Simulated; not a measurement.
Computed results, one entry a study. Some values are withheld and marked by numbers in brackets.

### Lattice dynamics of KCl (model cell, started as layered BN type)

It takes space group P6_3/mmc (No. 194, hexagonal). Conventional cell: a = 5.300 Å, b = 5.300 Å, c = 6.186 Å, α = 90.00°, β = 90.00°, γ = 120.00°. Nearest to K lie 5 Cl at 3.06 to 3.09 Å. Nearest to Cl lie 5 K at 3.06 to 3.09 Å. Farther neighbours and most contacts between anions are not listed.

```xyz
4
Lattice="5.2996 0.0000 0.0000 -2.6498 4.5896 0.0000 0.0000 0.0000 6.1863" Properties=species:S:1:pos:R:3 pbc="T T T"
K     0.0000    3.0597    1.5466
K     2.6498    1.5299    4.6397
Cl    2.6498    1.5299    1.5466
Cl    0.0000    3.0597    4.6397
```

* method: DFT PBEsol, scalar-relativistic, plane waves, PAW
* program: unnamed code
* settings of one run: cutoff 420 eV, 6×6×4 k-mesh, 2×2×1 q-mesh, fixed occupations
* cost: 5 runs, 1.7 min in all on 4 threads of Intel Xeon Platinum 8488C (Sapphire Rapids), shared host (the runs of this entry)
* notes: The structure was built from a prototype and need not be the compound’s stable phase. The program’s warnings: phonon interpolation lacks quadrupole term. The q mesh is too sparse to interpolate, so only the solved wavevectors are given. The program warns that the interpolation holds no quadrupole term, so branches close to Γ can be off in this crystal. The starting cell was built on a prototype and not taken from a measurement, so the phase need not exist. These are harmonic frequencies at zero temperature: anharmonic shifts, linewidths and thermal expansion are left out.
* space group after relaxation (within 0.01 Å): P6_3/mmc
* volume per atom: 37.6 Å³
* gap on the k-mesh: 4.81 eV
* highest optical mode at the zone centre (no LO-TO term): 155 cm⁻¹
* top of the zone-centre spectrum with the field: [1]
* lowest optical zone-centre mode: 59.5 cm⁻¹
* mean high-frequency dielectric constant: 2.07
* mean static dielectric constant: 3.94
* largest Born charge (third of the trace): 1.07 e
* lowest mode on the q mesh (acoustic modes at Γ apart): 19.1 cm⁻¹
* imaginary modes on the 2×2×1 q mesh: none

Fill in the bracketed values.

[1] top of the zone-centre spectrum with the field (KCl (model cell, started as layered BN type)): 208 cm⁻¹. With the macroscopic field of the longitudinal modes the top of the zone-centre spectrum lies at 208 cm⁻¹, against 155 cm⁻¹ without it.

[Logs are printed without paths, hosts, clocks, repeated set-up lines and the standing remarks that a program may print on its own settings, such as how far it seeks lower states.]

[Hosts, paths, dates, database ids (printed as entryN), source tags and the programs' standing remarks are cut or masked in the printed files.]
